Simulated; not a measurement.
**Simulated STM of Zr(0001)-c(4x2)-Si, hcp site**

Wanted: filled- and empty-state images of Zr(0001)-c(4x2)-Si, hcp site.

Program: an electronic-structure code. Level of theory: plane-wave DFT, PBEsol, built-in PAW, in the first sound run; inputs show where later runs differ. Results are calculated unless marked as measured.

**1. Set-up**

The cell holds 17 atoms: 16 Zr and 1 Si. Its edges and angles: a = 6.460 Å, b = 5.595 Å, c = 26.961 Å, α = 90.0°, β = 90.0°, γ = 90.0°. Vacuum lies along c.

**2. Relaxing the slab**

The structure is relaxed first, because levels and dipoles at a surface follow the positions of the outer atoms.

The input, input.yaml:

```yaml
crystal:
  lattice:
    - [6.46, 0.0, 0.0]
    - [0.0, 5.5945241084, 0.0]
    - [0.0, 0.0, 26.9606617917]
  atoms:
    - { symbol: Zr, position: [0.0, 0.33333333, 0.31527416] }
    - { symbol: Zr, position: [0.25, 0.83333333, 0.31527416] }
    - { symbol: Zr, position: [0.5, 0.33333333, 0.31527416] }
    - { symbol: Zr, position: [0.75, 0.83333333, 0.31527416] }
    - { symbol: Zr, position: [0.0, 0.0, 0.41069819] }
    - { symbol: Zr, position: [0.25, 0.5, 0.41069819] }
    - { symbol: Zr, position: [0.5, 0.0, 0.41069819] }
    - { symbol: Zr, position: [0.75, 0.5, 0.41069819] }
    - { symbol: Zr, position: [0.0, 0.33333333, 0.50612222] }
    - { symbol: Zr, position: [0.25, 0.83333333, 0.50612222] }
    - { symbol: Zr, position: [0.5, 0.33333333, 0.50612222] }
    - { symbol: Zr, position: [0.75, 0.83333333, 0.50612222] }
    - { symbol: Zr, position: [0.0, 0.0, 0.6015462501] }
    - { symbol: Zr, position: [0.25, 0.5, 0.6015462501] }
    - { symbol: Zr, position: [0.5, 0.0, 0.6015462501] }
    - { symbol: Zr, position: [0.75, 0.5, 0.6015462501] }
    - { symbol: Si, position: [0.5, 0.3333333333, 0.68472584] }
kpoints:
  mp_grid: { grid: [5, 5, 1] }
hamiltonian:
  xc: pbesol
scf:
  occupations: { method: fermi_dirac, width: 0.1 }
  convergence: { dr2_threshold: 1.0e-08 }
efield:
  axis: 3
  dipole_correction: true
  ramp_position: 0.97
  ramp_width: 0.06
relax:
  f_tol: 0.015
  max_steps: 90
  constraints: [{ sites: [0, 1, 2, 3, 4, 5, 6, 7] }]
output:
  write_potential: true
  write_density: true
  volumetric_format: npy
```

Started as:

```console
$ dft run input.yaml --threads 4 --pin off --max-ram 6144MiB --backend cpu --events-out ev --progress --plain --runs-dir out
```

Numbers of over 12 decimals in the logs are rounded to 6 here.

Output:

```text
Engine: dft, aarch64-unknown-linux-gnu
Pseudopotentials: kind: paw
Pseudopotential: Zr, paw, valence charge 12, recommended cutoff 420 eV (normal), Zr.paw
Pseudopotential: Si, paw, valence charge 4, recommended cutoff 420 eV (normal), Si.paw
Functional definition: PBEsol
  exchange = pbesol_x
  correlation = pbesol_c
Crystal: 17 atoms, lattice volume = 974.375 Å³
Basis set: ecut = 420 eV, 19073 PW (Γ), exchange–correlation on 90×80×384 points (8 copies of the dense FFT grid, shifted against one another)
Bands: 118, of which v1, the nominal top of the filled ones, is band 98 counted from 1 (97 counted from 0)
Symmetry: 2 space group operations
Space group: Pm (ITA 6), of the structure as read, at distance tolerance 9.9e-5 Å
k-points: 9 of 25 (time reversal used)
Non-local potential: Zr, projectors of the file, l = 0: 3, l = 1: 2, l = 2: 2, l = 3: 2
Non-local potential: Si, projectors of the file, l = 0: 2, l = 1: 2, l = 2: 2
PAW form: soft (Blöchl's): semilocal exchange-correlation on the pseudo side does not see the compensation charge
PAW frozen core: Zr, regenerated for the run's functional, and the local potential with it (the file was generated under x = pbe(κ = 0.804, μ = 0.219515), c = pbe(β = 0.066725))
PAW frozen core: Si, regenerated for the run's functional, and the local potential with it (the file was generated under x = pbe(κ = 0.804, μ = 0.219515), c = pbe(β = 0.066725))
PAW one-centre angular grid: Zr, 590 points (default); XC on 64 Gauss nodes
PAW one-centre angular grid: Si, 110 points (default); XC on 64 Gauss nodes
Initial density: superposition of atomic densities (neutral atoms: chi_scale 0, normalization atom), corrected by the library's trained network
Initial wavefunctions: pseudopotential atomic-orbital guess
Functional: x = pbesol(κ = 0.804, μ = 0.123457), c = pbesol(β = 0.046)
SCF iter   1: F=—  HF=-66671.616721 eV  |F-HF|=—  |Δ(HF+E_count)|=         —  Δρ=5.66e-3  dr2=5.56e0  ethr=1.77e-3  p=-0.196 e·Å  D=-3.64e-2 V/Å  ΔV_dip=0.98 eV  dr2_dipole=9.81e-1  V_vac-E_F(+/−)=5.20/4.22 eV  ⟨swp⟩=9.0  Hψ=5201  notcnv=0
efield: sawtooth ramp at fractional position 0.9700 (set: `efield.ramp_position`, or a place that a band, a saddle search or an elastic batch's reference lends), width 0.0600; the density the first Hamiltonian is built on has a dipole p = -0.196 e·Å; the dipole correction subtracts the counter field D = -3.64e-2 V/Å, which shifts the + side's vacuum level by +0.98 eV against the − side's; the planar-averaged density in the ramp window peaks in size at 4.6e-5 e/Å³
preconditioner: auto → LDOS  [metal: Δε(μ)=0.019 eV  Ē_g=2.392 eV  σ=0.100 eV  W_gap=0.05  n_scr=142 (ndim 8)  ℏωp=9.8 eV  f_vac=0.516  D(μ)=25.05/eV (n_scr^D=148)  β→1.0]
SCF iter   2: F=—  HF=-66671.472562 eV  |F-HF|=—  |Δ(HF+E_count)|=   1.44e-1  Δρ=1.60e-3  dr2=1.31e-1  ethr=1.77e-3  p=-0.150 e·Å  D=-2.78e-2 V/Å  ΔV_dip=0.75 eV  dr2_dipole=8.18e-4  V_vac-E_F(+/−)=4.99/4.24 eV  ⟨swp⟩=1.8  Hψ=1237  notcnv=0
SCF iter   3: F=—  HF=-66671.473781 eV  |F-HF|=—  |Δ(HF+E_count)|=   1.22e-3  Δρ=3.57e-4  dr2=3.37e-3  ethr=6.69e-5  p=-0.141 e·Å  D=-2.63e-2 V/Å  ΔV_dip=0.71 eV  dr2_dipole=5.38e-4  V_vac-E_F(+/−)=4.97/4.26 eV  ⟨swp⟩=2.0  Hψ=1317  notcnv=0
SCF iter   4: F=—  HF=-66671.474055 eV  |F-HF|=—  |Δ(HF+E_count)|=   2.74e-4  Δρ=1.01e-4  dr2=4.86e-4  ethr=1.72e-6  p=-0.145 e·Å  D=-2.69e-2 V/Å  ΔV_dip=0.72 eV  dr2_dipole=5.97e-6  V_vac-E_F(+/−)=4.98/4.26 eV  ⟨swp⟩=2.7  Hψ=1552  notcnv=0
SCF iter   5: F=—  HF=-66671.474093 eV  |F-HF|=—  |Δ(HF+E_count)|=   3.73e-5  Δρ=3.57e-5  dr2=2.43e-5  ethr=2.48e-7  p=-0.144 e·Å  D=-2.68e-2 V/Å  ΔV_dip=0.72 eV  dr2_dipole=1.06e-6  V_vac-E_F(+/−)=4.98/4.26 eV  ⟨swp⟩=2.4  Hψ=1461  notcnv=0
SCF iter   6: F=—  HF=-66671.474091 eV  |F-HF|=—  |Δ(HF+E_count)|=   1.14e-6  Δρ=1.33e-5  dr2=5.46e-6  ethr=1.24e-8  p=-0.144 e·Å  D=-2.67e-2 V/Å  ΔV_dip=0.72 eV  dr2_dipole=2.16e-7  V_vac-E_F(+/−)=4.98/4.26 eV  ⟨swp⟩=3.1  Hψ=2076  notcnv=0
SCF iter   7: F=—  HF=-66671.474198 eV  |F-HF|=—  |Δ(HF+E_count)|=   1.07e-4  Δρ=3.88e-6  dr2=4.09e-7  ethr=2.79e-9  p=-0.143 e·Å  D=-2.66e-2 V/Å  ΔV_dip=0.72 eV  dr2_dipole=3.70e-8  V_vac-E_F(+/−)=4.98/4.26 eV  ⟨swp⟩=2.0  Hψ=1552  notcnv=0
SCF iter   8: F=—  HF=-66671.474198 eV  |F-HF|=—  |Δ(HF+E_count)|=   9.46e-8  Δρ=1.41e-6  dr2=7.03e-8  ethr=2.09e-10  p=-0.143 e·Å  D=-2.66e-2 V/Å  ΔV_dip=0.72 eV  dr2_dipole=3.36e-10  V_vac-E_F(+/−)=4.98/4.26 eV  ⟨swp⟩=2.6  Hψ=1821  notcnv=0
SCF iter   9: F=—  HF=-66671.474198 eV  |F-HF|=—  |Δ(HF+E_count)|=   3.05e-8  Δρ=5.71e-7  dr2=2.12e-8  ethr=3.59e-11  p=-0.143 e·Å  D=-2.66e-2 V/Å  ΔV_dip=0.72 eV  dr2_dipole=2.44e-9  V_vac-E_F(+/−)=4.98/4.26 eV  ⟨swp⟩=3.2  Hψ=2184  notcnv=0
SCF iter  10: F=-66671.474198 eV  HF=-66671.474198 eV  |F-HF|=6.84e-10  |Δ(HF+E_count)|=   6.21e-9  Δρ=3.46e-7  dr2=3.86e-9  ethr=5.10e-12  p=-0.143 e·Å  D=-2.66e-2 V/Å  ΔV_dip=0.72 eV  dr2_dipole=3.12e-12  V_vac-E_F(+/−)=4.98/4.26 eV  ⟨swp⟩=10.6  Hψ=7749  notcnv=0
SCF 1 converged in 10 iterations: F = -66671.474198 eV  dr2 = 3.86e-9
  greatest PAW one-centre occupation: 0.997 electrons in one spin orbital (limit 2), on the Zr atom at site 0 (counted from 0), in its partial waves of l = 0
relax step   1: F+E_penalty+E_count = -66671.47419814 eV  Δ(F+E_penalty+E_count) = +0.000e0 eV  max|allowed force component| = 2.019e0 eV/Å  Δτ_max = 0.0000 Å  (10 SCF iters, accepted)
Initial density: handed on by an earlier stage of this run
Initial wavefunctions: those handed on with the density
iter 1 solved again at ethr=1.05e-3 eV; its pass at ethr=3.10e-3 eV (dr2=2.05e0 eV) is discarded
SCF iter   1: F=—  HF=-66672.014374 eV  |F-HF|=—  |Δ(HF+E_count)|=         —  Δρ=3.88e-3  dr2=2.33e0  ethr=1.05e-3  p=-0.143 e·Å  D=-2.66e-2 V/Å  ΔV_dip=0.72 eV  dr2_dipole=6.56e-1  V_vac-E_F(+/−)=4.99/4.27 eV  ⟨swp⟩=1.2  Hψ=3138  notcnv=0
efield: sawtooth ramp at fractional position 0.9700 (set: `efield.ramp_position`, or a place that a band, a saddle search or an elastic batch's reference lends), width 0.0600; the density the first Hamiltonian is built on has a dipole p = -0.143 e·Å; the dipole correction subtracts the counter field D = -2.66e-2 V/Å, which shifts the + side's vacuum level by +0.72 eV against the − side's; the planar-averaged density in the ramp window peaks in size at 5.9e-7 e/Å³
preconditioner: auto → LDOS  [metal: Δε(μ)=0.019 eV  Ē_g=2.430 eV  σ=0.100 eV  W_gap=0.05  n_scr=142 (ndim 8)  ℏωp=9.8 eV  f_vac=0.520  D(μ)=24.27/eV (n_scr^D=148)  β→1.0]
[...]
relax step   4: F+E_penalty+E_count = -66672.04947056 eV  Δ(F+E_penalty+E_count) = -3.064e-2 eV  max|allowed force component| = 1.342e-1 eV/Å  Δτ_max = 0.1437 Å  (9 SCF iters, accepted)
[...]
relax step   5: F+E_penalty+E_count = -66672.00297109 eV  Δ(F+E_penalty+E_count) = +4.650e-2 eV  max|allowed force component| = 2.125e-1 eV/Å  Δτ_max = 0.1684 Å  (10 SCF iters, rejected (line search))
[...]
relax step   6: F+E_penalty+E_count = -66672.06031483 eV  Δ(F+E_penalty+E_count) = -1.084e-2 eV  max|allowed force component| = 2.526e-2 eV/Å  Δτ_max = 0.0479 Å  (10 SCF iters, accepted)
[...]
relax step   7: F+E_penalty+E_count = -66672.06086589 eV  Δ(F+E_penalty+E_count) = -5.511e-4 eV  max|allowed force component| = 1.919e-2 eV/Å  Δτ_max = 0.0168 Å  (7 SCF iters, accepted)
SCF iter   1: F=—  HF=-66672.061189 eV  |F-HF|=—  |Δ(HF+E_count)|=         —  Δρ=2.53e-4  dr2=2.15e-3  ethr=7.05e-6  p=-0.108 e·Å  D=-2.00e-2 V/Å  ΔV_dip=0.54 eV  dr2_dipole=1.13e-4  V_vac-E_F(+/−)=4.80/4.27 eV  ⟨swp⟩=2.0  Hψ=1766  notcnv=0
efield: sawtooth ramp at fractional position 0.9700 (set: `efield.ramp_position`, or a place that a band, a saddle search or an elastic batch's reference lends), width 0.0600; the density the first Hamiltonian is built on has a dipole p = -0.108 e·Å; the dipole correction subtracts the counter field D = -2.00e-2 V/Å, which shifts the + side's vacuum level by +0.54 eV against the − side's; the planar-averaged density in the ramp window peaks in size at 5.1e-7 e/Å³
preconditioner: auto → LDOS  [metal: Δε(μ)=0.012 eV  Ē_g=2.463 eV  σ=0.100 eV  W_gap=0.03  n_scr=142 (ndim 8)  ℏωp=9.8 eV  f_vac=0.527  D(μ)=23.31/eV (n_scr^D=142)  β→1.0]
SCF iter   2: F=—  HF=-66672.060960 eV  |F-HF|=—  |Δ(HF+E_count)|=   2.29e-4  Δρ=1.42e-4  dr2=5.79e-4  ethr=1.10e-6  p=-0.108 e·Å  D=-2.00e-2 V/Å  ΔV_dip=0.54 eV  dr2_dipole=7.40e-6  V_vac-E_F(+/−)=4.80/4.26 eV  ⟨swp⟩=2.0  Hψ=1685  notcnv=0
SCF iter   3: F=—  HF=-66672.060894 eV  |F-HF|=—  |Δ(HF+E_count)|=   6.56e-5  Δρ=4.15e-5  dr2=5.55e-5  ethr=2.95e-7  p=-0.108 e·Å  D=-2.00e-2 V/Å  ΔV_dip=0.54 eV  dr2_dipole=2.79e-7  V_vac-E_F(+/−)=4.80/4.26 eV  ⟨swp⟩=2.0  Hψ=1860  notcnv=0
SCF iter   4: F=—  HF=-66672.060883 eV  |F-HF|=—  |Δ(HF+E_count)|=   1.14e-5  Δρ=8.39e-6  dr2=1.05e-6  ethr=2.83e-8  p=-0.108 e·Å  D=-2.00e-2 V/Å  ΔV_dip=0.54 eV  dr2_dipole=4.97e-9  V_vac-E_F(+/−)=4.80/4.26 eV  ⟨swp⟩=2.8  Hψ=1926  notcnv=0
SCF iter   5: F=—  HF=-66672.060986 eV  |F-HF|=—  |Δ(HF+E_count)|=   1.03e-4  Δρ=2.79e-6  dr2=1.60e-7  ethr=5.38e-10  p=-0.108 e·Å  D=-2.00e-2 V/Å  ΔV_dip=0.54 eV  dr2_dipole=3.13e-9  V_vac-E_F(+/−)=4.80/4.26 eV  ⟨swp⟩=3.1  Hψ=2068  notcnv=0
SCF iter   6: F=—  HF=-66672.060986 eV  |F-HF|=—  |Δ(HF+E_count)|=   1.10e-7  Δρ=9.27e-7  dr2=2.14e-8  ethr=8.17e-11  p=-0.108 e·Å  D=-2.00e-2 V/Å  ΔV_dip=0.54 eV  dr2_dipole=2.17e-9  V_vac-E_F(+/−)=4.80/4.26 eV  ⟨swp⟩=2.2  Hψ=1611  notcnv=0
SCF iter   7: F=-66672.060986 eV  HF=-66672.060986 eV  |F-HF|=1.75e-9  |Δ(HF+E_count)|=   1.82e-8  Δρ=2.25e-7  dr2=8.93e-10  ethr=5.10e-12  p=-0.108 e·Å  D=-2.00e-2 V/Å  ΔV_dip=0.54 eV  dr2_dipole=2.69e-11  V_vac-E_F(+/−)=4.80/4.26 eV  ⟨swp⟩=9.4  Hψ=7462  notcnv=0
SCF 8 converged in 7 iterations: F = -66672.060986 eV  dr2 = 8.93e-10
relax step   8: F+E_penalty+E_count = -66672.06098582 eV  Δ(F+E_penalty+E_count) = -1.199e-4 eV  max|allowed force component| = 1.161e-2 eV/Å  Δτ_max = 0.0115 Å  (7 SCF iters, accepted)
NSCF: frozen V_eff on 9 k-points
the band table was solved once a step of the walk had ended and its energy, with any forces and stress, was formed, with the checks that follow a solve (4387 applications of the Hamiltonian). They found nothing against the state; the energy, forces and stress were not computed again (output.eigenvalues in the input reference)
SCF converged after 7 iterations
Free energy (F): -66672.060986 eV
Harris-Foulkes:  -66672.060986 eV  (|F-HF|=1.75e-9)
Internal energy: -66671.288220 eV  (E = F + TS)
E sigma→0 (E₀):  -66671.674603 eV
Entropy (-TS):   -0.772766 eV (-45.457 meV/atom)
Fermi energy:    2.782916 eV
Dipole field:    D = -0.020000 V/Å  (p = -0.107693 e·Å, saw-weighted, corrected)
Work function:   Φ+ = 4.8041 eV   Φ− = 4.2649 eV
Levels:          The Fermi level and band energies are counted from a zero that moves with the ramp; work functions are not
--- Per-component energies (eV) ---
  E_band       = -3689.772481
  E_kinetic    = 5346.125832
  E_local      = -176583.230256  (includes V_loc(G=0)·N_el)
  E_nonlocal   = 1347.174137
  E_hartree    = 85293.484849
  E_xc         = -2605.779676
  E_vxc        = -3070.734843  (∫ρ·V_xc dr)
  E_paw        = -46902.984715  (= ΣΔE_a)
  E_vpaw       = -1312.018672  (= ΣTr[D̂ρ^β])
  E_aug_tail   = 0.000381  (compensation charges beyond the density's cutoff)
  E_efield     = 0.001077  (sawtooth field / dipole correction)
  E_vefield    = -4.057155  (∫n·V_field dr)
  E_ewald      = 67431.237062
  E_core_change = 2.683088  (= ΣΔE_core)
  E_smearing   = -0.772766  (= −TS)
  E_closure    = -0.000000  (closes the sum)
  Σ components = -66672.060986   (vs F -66672.060986, Δ=0.00e0)
--- Forces (eV/Å), atoms counted from 1 ---
  atom   1  Zr     0.00000000     0.03436712     0.62288658
  atom   2  Zr     0.02406868     0.00490147     0.62557918
  atom   3  Zr     0.00000000    -0.01824264     0.59648320
  atom   4  Zr    -0.02406868     0.00490147     0.62557918
  atom   5  Zr     0.00000000    -0.05724486    -0.51947659
  atom   6  Zr    -0.11601559     0.08689507    -0.72678806
  atom   7  Zr     0.00000000    -0.13912958    -0.49818929
  atom   8  Zr     0.11601559     0.08689507    -0.72678806
  atom   9  Zr     0.00000000     0.00173600     0.00465291
  atom  10  Zr    -0.00012609    -0.00276620     0.00112522
  atom  11  Zr     0.00000000     0.00016306    -0.00334590
  atom  12  Zr     0.00012609    -0.00276620     0.00112522
  atom  13  Zr     0.00000000    -0.00181315    -0.00173223
  atom  14  Zr     0.00641871     0.00733251    -0.00028345
  atom  15  Zr     0.00000000    -0.01161206    -0.00242566
  atom  16  Zr    -0.00641871     0.00733251    -0.00028345
  atom  17  Si     0.00000000    -0.00094481     0.00188147
  max |Σ_I F_I| component: 4.77e-6 eV/Å
--- Band table (eV; the first three rows and the last of 9) ---
  k-point 0: bands = [... 94 lower, 2.5514, 2.7179, 2.8540, 2.8550, 3.0212, 3.0556, 3.1786, 3.2759, ... 16 higher]
  k-point 1: bands = [... 94 lower, 2.7787, 2.8128, 2.9635, 3.0128, 3.0669, 3.1270, 3.1701, 3.2746, ... 16 higher]
  k-point 2: bands = [... 94 lower, 2.4818, 2.5886, 2.7825, 2.8083, 2.9960, 3.0940, 3.1872, 3.2306, ... 16 higher]
  k-point 8: bands = [... 94 lower, 2.2049, 2.3145, 2.4983, 2.5683, 2.6285, 2.6950, 2.7947, 2.9586, ... 16 higher]
--- Relaxed structure (8 steps of the walk, 7 accepted, 0 SCFs on fresh bases) ---
  F+E_penalty+E_count = -66672.06098582 eV   max|allowed force component| = 1.161e-2 eV/Å
  atoms:
    - { symbol: Zr, position: [0.0, 0.33333333, 0.31527416] }
    - { symbol: Zr, position: [0.25, 0.83333333, 0.31527416] }
    - { symbol: Zr, position: [0.5, 0.33333333, 0.31527416] }
    - { symbol: Zr, position: [0.75, 0.83333333, 0.31527416] }
    - { symbol: Zr, position: [0.0, 0.0, 0.410698] }
    - { symbol: Zr, position: [0.25, 0.5, 0.410698] }
    - { symbol: Zr, position: [0.5, 0.0, 0.410698] }
    - { symbol: Zr, position: [0.75, 0.5, 0.410698] }
    - { symbol: Zr, position: [0.0, 0.325538, 0.505765] }
    - { symbol: Zr, position: [0.241150, 0.842888, 0.507699] }
    - { symbol: Zr, position: [0.5, 0.346415, 0.502743] }
    - { symbol: Zr, position: [0.758850, 0.842888, 0.507699] }
    - { symbol: Zr, position: [0.0, 0.00470922, 0.602373] }
    - { symbol: Zr, position: [0.255260, 0.486676, 0.595344] }
    - { symbol: Zr, position: [0.5, 0.00175985, 0.596205] }
    - { symbol: Zr, position: [0.744740, 0.486676, 0.595344] }
    - { symbol: Si, position: [0.5, 0.328439, 0.666725] }
```

Elapsed: 8.4 min, on 4 threads of Arm Neoverse N1, shared host; peak memory 2.6 GiB; 33 min of CPU time.

Relaxation path:

```csv
step,energy less that of the first step (eV),largest force component (eV/Å)
1,0.0000,2.0191
2,-0.4246,1.0343
3,-0.5446,0.2649
4,-0.5753,0.1342
5,-0.5288,0.2125
6,-0.5861,0.0253
7,-0.5867,0.0192
8,-0.5868,0.0116
```

Relaxation step 5 was tried and not accepted.

The run keeps the 2 symmetry operations that it works with, so distortions that break them were not tested.

The atoms that moved most (Å):

```csv
atom,dx,dy,dz,length
Si17,0.000,-0.027,-0.485,0.486
Zr14,0.034,-0.075,-0.167,0.186
Zr16,-0.034,-0.075,-0.167,0.186
Zr15,0.000,0.010,-0.144,0.144
Zr11,0.000,0.073,-0.091,0.117
Zr10,-0.057,0.053,0.043,0.089
Zr12,0.057,0.053,0.043,0.089
Zr9,0.000,-0.044,-0.010,0.045
```

This step gave:

```yaml
energy_at_zero_smearing: -66671.6746 eV
work_function_upper_face: 4.804 eV
work_function_lower_face: 4.265 eV
dipole_along_the_normal: -0.1077 e·Å
step_between_the_vacuum_levels: 0.5392 eV
```

The relaxation took 8 steps and lowered the energy by 0.59 eV; the largest force on the free atoms ends at 0.012 eV/Å.

The work function of the upper face is 4.80 eV.

(Continued in part 2 of 3.)

[Logs are printed without paths, hosts, clocks, repeated set-up lines and the standing remarks that a program may print on its own settings, such as how far it seeks lower states.]

[Hosts, paths, dates, database ids (printed as entryN), source tags and the programs' standing remarks are cut or masked in the printed files.]
